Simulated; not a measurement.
# MgSnO3 in I4/mcm, a phase reached by a soft mode: a soft mode frozen in, part 2 of 3

Which phase does MgSnO3 in I4/mcm, a phase reached by a soft mode fall into along its unstable mode, and how much energy does it gain?

DFT PBEsol, scalar-relativistic, plane waves, PAW; PAW set soft_1.

So far. Step 2 (Modes at Γ): Before it was imposed, the acoustic sum rule was missed by 1.3e-4 eV/Å² and the charge sum rule by 0.013 e. Small misses are needed for a sound result but don't prove that mesh and cutoff are converged. The lowest optical mode is imaginary, 288.4i cm⁻¹, so the energy falls along it. Step 3 (The mode frozen in, largest atomic shift 0 Å): At this level the gap is 1.61 eV on the k-mesh of the self-consistent run, which can miss the band edges.

The structure was built from a prototype and need not be the compound's stable phase.

## Step 4: The mode frozen in, largest atomic shift 0.6 Å

The atoms are moved along the unstable eigenvector, the largest shift by 0.6 Å, with the cell fixed.

Contents of input.yaml:

```yaml
crystal:
  lattice:
    - [-2.7470698359, 2.7470698359, 3.920773283]
    - [2.7470698359, -2.7470698359, 3.920773283]
    - [2.7470698359, 2.7470698359, -3.920773283]
  atoms:
    - { symbol: Mg, position: [0.7318902081, 0.2681097919, 0.5] }
    - { symbol: Mg, position: [0.2681097919, 0.7318902081, 0.5] }
    - { symbol: Sn, position: [0.0, 0.0, 0.0] }
    - { symbol: Sn, position: [0.5, 0.5, 0.0] }
    - { symbol: O, position: [0.6603542561, 0.1603542561, 0.8207085122] }
    - { symbol: O, position: [0.3396457439, 0.8396457439, 0.1792914878] }
    - { symbol: O, position: [0.6727787981, 0.6727787981, -0.1544424037] }
    - { symbol: O, position: [0.3272212019, 0.3272212019, 0.1544424037] }
    - { symbol: O, position: [0.1009172438, 0.2802087316, 0.5] }
    - { symbol: O, position: [0.8990827562, 0.7197912684, 0.5] }
kpoints:
  mp_grid: { grid: [6, 6, 6] }
hamiltonian:
  xc: pbesol
  pseudopotentials: { kind: paw, paw: { folder: soft_1 }, xc_functional: pbe }
scf:
  occupations: { method: gaussian, width: 0.02 }
output:
  forces: true
  stress: true
  eigenvalues: true
```

Command:

```sh
> dft run input.yaml --threads 8 --pin off --max-ram 16384MiB --backend cpu --events-out ev --progress --plain --runs-dir out
```

Numbers of over 12 decimals in the logs are rounded to 6 here.

What it wrote:

```text
[...]
Crystal: 10 atoms, lattice volume = 118.351 Å³
Basis set: ecut = 420 eV, 2285 PW (Γ), exchange–correlation on 80×80×80 points (8 copies of the dense FFT grid, shifted against one another)
Bands: 52, of which v1, the nominal top of the filled ones, is band 42 counted from 1 (41 counted from 0)
Symmetry: 4 space group operations
[...]
k-points: 68 of 216
[...]
k-point 0: bands = [... 38 lower, 7.2418, 7.8858, 7.9743, 8.1335, 9.7409, 13.6795, 14.9687, 15.2566, ... 4 higher]
  k-point 1: bands = [... 38 lower, 7.1621, 7.8620, 7.9129, 8.1895, 10.6284, 13.6202, 15.1018, 15.2489, ... 4 higher]
  k-point 2: bands = [... 38 lower, 7.2658, 7.7799, 7.9788, 8.2439, 11.8713, 13.7589, 14.6595, 15.1744, ... 4 higher]
  k-point 67: bands = [... 38 lower, 7.2677, 7.6023, 7.7105, 7.9144, 12.8307, 14.3308, 14.4257, 15.0817, ... 4 higher]
[key lines of the parts left out:]
SCF converged after 8 iterations
Free energy (F): -19093.296272 eV
Fermi energy:    9.000144 eV
P = ⅓ Tr σ = -5.4063 GPa (-54.063 kbar)
```

Wall time 21 s (8 threads of Arm Neoverse V2, shared host); peak memory 0.73 GiB; 29 s of CPU time.

Numbers from this step:

* pressure: -5.406 GPa
* gap on the k-mesh: 1.482 eV
* energy from the undistorted cell: -162.3 meV/atom

The energy, extrapolated to zero smearing, is -162.28 meV/atom against the undistorted cell.

The run ends at a pressure of -5.41 GPa, with forces up to 0.97 eV/Å.

## Step 5: Energy along the mode, all amplitudes (two of the runs are shown above)

An imaginary frequency means negative curvature, so the energy should fall and then rise again as anharmonic terms take over.

This step gave:

- depth at the lowest point sampled: 162.3 meV/atom
- largest atomic shift at that point: 0.6 Å

The energy from the parent by largest atomic shift:

| largest atomic shift (Å) | energy from the parent (meV/atom) |
| --- | --- |
| 0.000 | 0 |
| 0.040 | -1.32 |
| 0.080 | -5.23 |
| 0.140 | -15.7 |
| 0.220 | -37.0 |
| 0.320 | -71.8 |
| 0.450 | -121 |
| 0.600 | -162 |

Displacement at unit largest shift by atom:

| atom | x (Å) | y (Å) | z (Å) | size |
| --- | --- | --- | --- | --- |
| Mg1 | 0.166 | -0.166 | 0.000 | 0.235 |
| Mg2 | -0.166 | 0.166 | 0.000 | 0.235 |
| Sn3 | 0.000 | 0.000 | 0.000 | 0.000 |
| Sn4 | 0.000 | 0.000 | 0.000 | 0.000 |
| O5 | 0.000 | 0.000 | 0.000 | 0.000 |
| O6 | 0.000 | 0.000 | 0.000 | 0.000 |
| O7 | -0.707 | -0.707 | 0.000 | 1.000 |
| O8 | 0.707 | 0.707 | 0.000 | 1.000 |
| O9 | 0.000 | 0.000 | -0.777 | 0.777 |
| O10 | 0.000 | 0.000 | 0.777 | 0.777 |

The lowest of the steps tried is the last one, at 0.6 Å, 162 meV/atom below the parent; the bottom of the well need not coincide with a step.

## Step 6: Relaxing from the distorted cell

Starting from the lowest point found, all atoms and the cell are let go, so that strain and other modes of the same symmetry can join in.

input.yaml, as its differences from that of step 4:

```diff
@@ -22,3 +22,3 @@
 scf:
-  occupations: { method: gaussian, width: 0.02 }
+  occupations: { method: fixed }
 output:
@@ -27 +27,6 @@
   eigenvalues: true
+relax:
+  adjacent_minimum: "off"
+  f_tol: 0.002
+  max_steps: 120
+  cell: { stress_tol: 0.03 }
```

What it wrote:

```text
[...]
Crystal: 10 atoms, lattice volume = 118.351 Å³
Basis set: ecut = 420 eV, 2285 PW (Γ), exchange–correlation on 80×80×80 points (8 copies of the dense FFT grid, shifted against one another)
Bands: 52, of which v1, the nominal top of the filled ones, is band 42 counted from 1 (41 counted from 0)
Symmetry: 4 space group operations
[...]
k-points: 68 of 216
[...]
SCF iter   1: F=—  HF=-19093.980666 eV  |F-HF|=—  |Δ(HF+E_count)|=         —  Δρ=6.64e-2  dr2=3.64e0  ethr=3.10e-3  ⟨swp⟩=4.5  Hψ=13162  notcnv=0  defer=504
[...]
SCF iter  10: F=-19093.296272 eV  HF=-19093.296272 eV  |F-HF|=9.40e-9  |Δ(HF+E_count)|=   1.22e-8  Δρ=4.29e-6  dr2=2.76e-8  ethr=1.19e-10  ⟨swp⟩=13.3  Hψ=19719  notcnv=0
SCF 1 converged in 10 iterations: F = -19093.296272 eV  dr2 = 2.76e-8
[...]
relax step   1: F+E_penalty+E_count = -19093.29627203 eV  Δ(F+E_penalty+E_count) = +0.000e0 eV  max|allowed force component| = 6.271e-1 eV/Å  Δτ_max = 0.0000 Å  P = -5.406 GPa  Ω = 118.351 Å³  (10 SCF iters, dr2 threshold 1.00e-7 eV, accepted)
Crystal: 10 atoms, lattice volume = 116.962 Å³
Basis set: ecut = 420 eV, 2273 PW (Γ), exchange–correlation on 80×80×80 points (8 copies of the dense FFT grid, shifted against one another)
[...]
iter 1 solved again at ethr=1.14e-4 eV; its pass at ethr=3.10e-3 eV (dr2=9.54e-2 eV) is discarded
[...]
SCF iter   7: F=-19093.707024 eV  HF=-19093.707024 eV  |F-HF|=6.40e-9  |Δ(HF+E_count)|=   1.20e-6  Δρ=1.74e-5  dr2=3.15e-7  ethr=1.19e-9  ⟨swp⟩=14.0  Hψ=21306  notcnv=0
SCF 2 converged in 7 iterations: F = -19093.707024 eV  dr2 = 3.15e-7
relax step   2: F+E_penalty+E_count = -19093.70702378 eV  Δ(F+E_penalty+E_count) = -4.108e-1 eV  max|allowed force component| = 4.291e-1 eV/Å  Δτ_max = 0.0965 Å  P = -2.885 GPa  Ω = 116.962 Å³  energy of the carried Pulay correction = +3.312e-3 eV  (7 SCF iters, dr2 threshold 1.00e-6 eV, accepted)
Crystal: 10 atoms, lattice volume = 112.929 Å³
Basis set: ecut = 420 eV, 2201 PW (Γ), exchange–correlation on 80×80×80 points (8 copies of the dense FFT grid, shifted against one another)
[...]
SCF iter   7: F=-19093.874223 eV  HF=-19093.874223 eV  |F-HF|=9.04e-8  |Δ(HF+E_count)|=   9.62e-7  Δρ=2.26e-5  dr2=4.80e-7  ethr=1.19e-9  ⟨swp⟩=13.6  Hψ=21230  notcnv=0
SCF 3 converged in 7 iterations: F = -19093.874223 eV  dr2 = 4.80e-7
relax step   3: F+E_penalty+E_count = -19093.87422268 eV  Δ(F+E_penalty+E_count) = -1.672e-1 eV  max|allowed force component| = 1.944e-1 eV/Å  Δτ_max = 0.0947 Å  P = +2.248 GPa  Ω = 112.929 Å³  energy of the carried Pulay correction = +1.315e-2 eV  (7 SCF iters, dr2 threshold 1.00e-6 eV, accepted)
[... from here on, the SCF cycles and remarks between the steps are left out ...]
relax step   4: F+E_penalty+E_count = -19093.90160768 eV  Δ(F+E_penalty+E_count) = -2.738e-2 eV  max|allowed force component| = 3.791e-2 eV/Å  Δτ_max = 0.0645 Å  P = -0.142 GPa  Ω = 114.308 Å³  energy of the carried Pulay correction = +9.748e-3 eV  (6 SCF iters, dr2 threshold 1.00e-6 eV, accepted)
relax step   5: F+E_penalty+E_count = -19093.90215182 eV  Δ(F+E_penalty+E_count) = -5.441e-4 eV  max|allowed force component| = 3.669e-2 eV/Å  Δτ_max = 0.0084 Å  P = +0.020 GPa  Ω = 114.219 Å³  energy of the carried Pulay correction = +9.968e-3 eV  (5 SCF iters, dr2 threshold 3.00e-7 eV, accepted)
relax step   6: F+E_penalty+E_count = -19093.90242731 eV  Δ(F+E_penalty+E_count) = -2.755e-4 eV  max|allowed force component| = 1.701e-3 eV/Å  Δτ_max = 0.0044 Å  P = +0.015 GPa  Ω = 114.219 Å³  energy of the carried Pulay correction = +9.967e-3 eV  (5 SCF iters, dr2 threshold 8.77e-8 eV, accepted)
relax step   7: F+E_penalty+E_count = -19093.90240569 eV  Δ(F+E_penalty+E_count) = +2.162e-5 eV  max|allowed force component| = 3.607e-4 eV/Å  Δτ_max = 0.0005 Å  P = +0.000 GPa  Ω = 114.230 Å³  energy of the carried Pulay correction = +9.940e-3 eV  (5 SCF iters, dr2 threshold 4.23e-9 eV, accepted)
relax step   8: F+E_penalty+E_count = -19093.89841794 eV  Δ(F+E_penalty+E_count) = +3.988e-3 eV  max|allowed force component| = 6.384e-4 eV/Å  Δτ_max = 0.0000 Å  P = -0.088 GPa  Ω = 114.230 Å³  stress off target by 2.51e-1 GPa  SCF on the basis re-selected at this cell (its energy is not comparable with the rows above)  (6 SCF iters)
relax step   9: F+E_penalty+E_count = -19093.89861896 eV  Δ(F+E_penalty+E_count) = -2.010e-4 eV  max|allowed force component| = 2.200e-3 eV/Å  Δτ_max = 0.0004 Å  P = +0.007 GPa  Ω = 114.176 Å³  energy of the carried Pulay correction = +1.173e-4 eV  (4 SCF iters, dr2 threshold 1.57e-7 eV, accepted)
relax step  10: F+E_penalty+E_count = -19093.89860676 eV  Δ(F+E_penalty+E_count) = +1.220e-5 eV  max|allowed force component| = 3.486e-4 eV/Å  Δτ_max = 0.0003 Å  P = -0.001 GPa  Ω = 114.181 Å³  energy of the carried Pulay correction = +1.038e-4 eV  (5 SCF iters, dr2 threshold 3.02e-10 eV, accepted)
[...]
SCF iter   4: F=-19093.898522 eV  HF=-19093.898522 eV  |F-HF|=2.18e-11  |Δ(HF+E_count)|=  6.69e-10  Δρ=1.89e-7  dr2=3.08e-11  ethr=1.00e-12  ⟨swp⟩=11.8  Hψ=21683  notcnv=0
SCF 11 converged in 4 iterations: F = -19093.898522 eV  dr2 = 3.08e-11
relax step  11: F+E_penalty+E_count = -19093.89852195 eV  Δ(F+E_penalty+E_count) = +8.481e-5 eV  max|allowed force component| = 3.444e-4 eV/Å  Δτ_max = 0.0000 Å  P = -0.003 GPa  Ω = 114.181 Å³  stress off target by 7.19e-3 GPa  SCF on the basis re-selected at this cell (its energy is not comparable with the rows above)  (4 SCF iters)
[...]
SCF converged after 4 iterations
Free energy (F): -19093.898522 eV
[...]
Internal energy: -19093.898522 eV  (E = F + TS)
E sigma→0 (E₀):  -19093.898522 eV
Fermi energy:    9.026883 eV
[...]
--- Forces (eV/Å), atoms counted from 1 ---
  atom   1  Mg    -0.00030671     0.00030671     0.00034439
  atom   2  Mg     0.00030671    -0.00030671    -0.00034439
  atom   3  Sn    -0.00000000    -0.00000000     0.00000000
  atom   4  Sn     0.00000000     0.00000000    -0.00000000
  atom   5  O     -0.00009863    -0.00009863     0.00000000
  atom   6  O      0.00009863     0.00009863     0.00000000
  atom   7  O     -0.00013351    -0.00013351     0.00000000
  atom   8  O      0.00013351     0.00013351    -0.00000000
  atom   9  O      0.00011289    -0.00011289    -0.00011315
  atom  10  O     -0.00011289     0.00011289     0.00011315
  max |Σ_I F_I| component: 8.67e-19 eV/Å
--- Stress (GPa, compression-positive) ---
       -0.001159       0.000687       0.002269
        0.000687      -0.001159      -0.002269
        0.002267      -0.002267      -0.005266
  P = ⅓ Tr σ = -0.0025 GPa (-0.025 kbar)
--- Band table (eV; the first three rows and the last of 68) ---
  k-point 0: bands = [... 38 lower, 7.6537, 7.8414, 7.9594, 8.9556, 10.4043, 14.9649, 15.4653, 16.1631, ... 6 higher]
  k-point 1: bands = [... 38 lower, 7.5874, 7.7849, 8.0572, 8.9761, 11.2274, 14.7759, 15.5591, 16.2039, ... 6 higher]
  k-point 2: bands = [... 38 lower, 7.5316, 7.6494, 8.0778, 9.0113, 12.4822, 14.7276, 14.9928, 15.9177, ... 6 higher]
  k-point 67: bands = [... 38 lower, 7.7623, 8.0929, 8.0961, 8.1759, 13.3664, 14.9928, 15.0438, 15.8223, ... 6 higher]
--- Relaxed structure (9 steps of the walk, 9 accepted, 2 SCFs on fresh bases) ---
  F+E_penalty+E_count = -19093.89852195 eV   max|allowed force component| = 3.444e-4 eV/Å   (the final SCF, on the basis selected at the relaxed cell)
  cell:  # Å, volume = 114.1812 Å³
    - [-2.611255, 2.611255, 3.694075]
    - [2.792031, -2.792031, 3.947395]
    - [2.678094, 2.858870, -3.820735]
  atoms:
    - { symbol: Mg, position: [0.700910, 0.250001, 0.500000] }
    - { symbol: Mg, position: [0.299090, 0.749999, 0.500000] }
    - { symbol: Sn, position: [0, 1.8092444657823135e-19, -1.2234951914150988e-19] }
    - { symbol: Sn, position: [0.500000, 0.5, -3.469446951953614e-18] }
    - { symbol: O, position: [0.662144, 0.162144, 0.824288] }
    - { symbol: O, position: [0.337856, 0.837856, 0.175712] }
    - { symbol: O, position: [0.662147, 0.662147, -0.175705] }
    - { symbol: O, position: [0.337853, 0.337853, 0.175705] }
    - { symbol: O, position: [0.085116, 0.250000, 0.5] }
    - { symbol: O, position: [0.914884, 0.750000, 0.500000] }
```

Elapsed: 2.5 min, on 8 threads; peak memory 0.79 GiB.

The steps of the relaxation:

| step | energy less that of the first step (eV) | largest force component (eV/Å) | pressure (GPa) | volume (Å³) |
| --- | --- | --- | --- | --- |
| 1 | 0.0000 | 0.6271 | -5.41 | 118.35 |
| 2 | -0.4108 | 0.4291 | -2.89 | 116.96 |
| 3 | -0.5780 | 0.1944 | 2.25 | 112.93 |
| 4 | -0.6053 | 0.0379 | -0.14 | 114.31 |
| 5 | -0.6059 | 0.0367 | 0.02 | 114.22 |
| 6 | -0.6062 | 0.0017 | 0.01 | 114.22 |
| 7 | -0.6061 | 0.0004 | 0.00 | 114.23 |
| 8* | -0.6021 | 0.0006 | -0.09 | 114.23 |
| 9 | -0.6023 | 0.0022 | 0.01 | 114.18 |
| 10 | -0.6023 | 0.0003 | 0.00 | 114.18 |
| 11* | -0.6022 | 0.0003 | 0.00 | 114.18 |

Relaxation steps marked * repeat the geometry before them on a plane-wave basis chosen anew for their cell, so energy and pressure can jump there.

Forces are held to the 4 operations that the run works with; a distortion that breaks them can't arise in this run.

| cell as run | before | after | change |
| --- | --- | --- | --- |
| a (Å) | 5.520 | 5.223 | -5.4 % |
| b (Å) | 5.520 | 5.583 | +1.2 % |
| c (Å) | 5.520 | 5.472 | -0.9 % |
| α (°) | 120.30 | 120.68 | +0.3 % |
| β (°) | 120.30 | 118.51 | -1.5 % |
| γ (°) | 89.47 | 90.00 | +0.6 % |
| volume (Å³/atom) | 11.84 | 11.42 | -3.5 % |

The atoms that moved most (Å, as changes of fractional coordinates times the final cell):

| atom | dx | dy | dz | length |
| --- | --- | --- | --- | --- |
| Mg1 | 0.030 | -0.030 | -0.186 | 0.191 |
| Mg2 | -0.030 | 0.030 | 0.186 | 0.191 |
| O9 | -0.043 | 0.043 | -0.178 | 0.188 |
| O10 | 0.043 | -0.043 | 0.178 | 0.188 |
| O7 | -0.059 | -0.059 | 0.000 | 0.083 |
| O8 | 0.059 | 0.059 | 0.000 | 0.083 |
| O6 | -0.010 | -0.010 | 0.000 | 0.014 |
| O5 | 0.010 | 0.010 | 0.000 | 0.014 |

Final coordinates:

```cif
data_structure
_symmetry_space_group_name_H-M 'P 1'
_symmetry_Int_Tables_number 1
_cell_length_a 5.2234
_cell_length_b 5.5833
_cell_length_c 5.4721
_cell_angle_alpha 120.675
_cell_angle_beta 118.508
_cell_angle_gamma 89.999
_cell_volume 114.18
loop_
_atom_site_label
_atom_site_type_symbol
_atom_site_fract_x
_atom_site_fract_y
_atom_site_fract_z
_atom_site_occupancy
Mg1 Mg 0.70091 0.25000 0.50000 1
Mg2 Mg 0.29909 0.75000 0.50000 1
Sn3 Sn 0.00000 0.00000 0.00000 1
Sn4 Sn 0.50000 0.50000 0.00000 1
O5 O 0.66214 0.16214 0.82429 1
O6 O 0.33786 0.83786 0.17571 1
O7 O 0.66215 0.66215 0.82429 1
O8 O 0.33785 0.33785 0.17571 1
O9 O 0.08512 0.25000 0.50000 1
O10 O 0.91488 0.75000 0.50000 1
```

This step gave:

| Quantity | Value |
| --- | --- |
| pressure | -0.002528 GPa |
| gap on the k-mesh | 1.377 eV |
| volume per atom | 11.42 Å³ |

The distorted start has space group C2/m; the relaxation ends in Imma.

## Step 7: The new phase in its own primitive cell

The relaxed structure is symmetrised, reduced to its primitive cell and relaxed tightly, as its phonons need.

input.yaml, the sections that differ from step 6:

```yaml
crystal:
  lattice:
    - [-2.7916304027, 3.9152252156, 2.6116801653]
    - [2.7916304027, -3.9152252156, 2.6116801653]
    - [2.7916304027, 3.9152252156, -2.6116801653]
  atoms:
    - { symbol: Mg, position: [0.7009103615, 0.4509103615, 0.25] }
    - { symbol: Mg, position: [0.2990896385, 0.5490896385, 0.75] }
    - { symbol: Sn, position: [0.0, 0.0, 0.0] }
    - { symbol: Sn, position: [0.5, 0.0, 0.5] }
    - { symbol: O, position: [0.6621441773, 0.0, 0.1621441773] }
    - { symbol: O, position: [0.3378558227, 0.0, 0.8378558227] }
    - { symbol: O, position: [0.6621441773, 0.5, 0.6621441773] }
    - { symbol: O, position: [0.3378558227, 0.5, 0.3378558227] }
    - { symbol: O, position: [0.0851161051, 0.8351161051, 0.25] }
    - { symbol: O, position: [0.9148838949, 0.1648838949, 0.75] }
relax:
  adjacent_minimum: "off"
  f_tol: 0.001
  max_steps: 60
  cell: { stress_tol: 0.01 }
# kpoints, hamiltonian, scf, output: as in step 6
```

What it wrote:

```text
[...]
Crystal: 10 atoms, lattice volume = 114.181 Å³
Basis set: ecut = 420 eV, 2253 PW (Γ), exchange–correlation on 80×80×80 points (8 copies of the dense FFT grid, shifted against one another)
Bands: 52, of which v1, the nominal top of the filled ones, is band 42 counted from 1 (41 counted from 0)
Symmetry: 8 space group operations
[...]
k-points: 46 of 216
[...]
- { symbol: Sn, position: [0.0, 0.0, 0.0] }
    - { symbol: Sn, position: [0.5, 0.0, 0.5] }
    - { symbol: O, position: [0.662144, -8.326672684688674e-17, 0.162144] }
    - { symbol: O, position: [0.337856, 0.0, 0.837856] }
    - { symbol: O, position: [0.6621441773, 0.5, 0.662144] }
    - { symbol: O, position: [0.337856, 0.500000, 0.3378558227] }
    - { symbol: O, position: [0.085116, 0.8351161051, 0.25] }
    - { symbol: O, position: [0.914884, 0.1648838949, 0.750000] }
[key lines of the parts left out:]
SCF converged after 7 iterations
Free energy (F): -19093.898522 eV
Fermi energy:    9.026882 eV
P = ⅓ Tr σ = -0.0027 GPa (-0.027 kbar)
```

Run time: 9.6 s. Hardware: 8 threads; peak memory 0.68 GiB; 45 s of CPU time.

Little changed from the start: no atom moved by 0.005 Å and no cell edge by 0.1 %.

This step gave:

* pressure: -0.002661 GPa
* direct gap on mesh: 1.449 eV

The largest force component left is 0.55 meV/Å and the pressure is -0.003 GPa, within the tolerances set. The cell now holds 11.42 Å³/atom.

(Part 2 of 3 ends here.)

[Logs are printed without paths, hosts, clocks, repeated set-up lines and the standing remarks that a program may print on its own settings, such as how far it seeks lower states.]

[Hosts, paths, dates, database ids (printed as entryN), source tags and the programs' standing remarks are cut or masked in the printed files.]
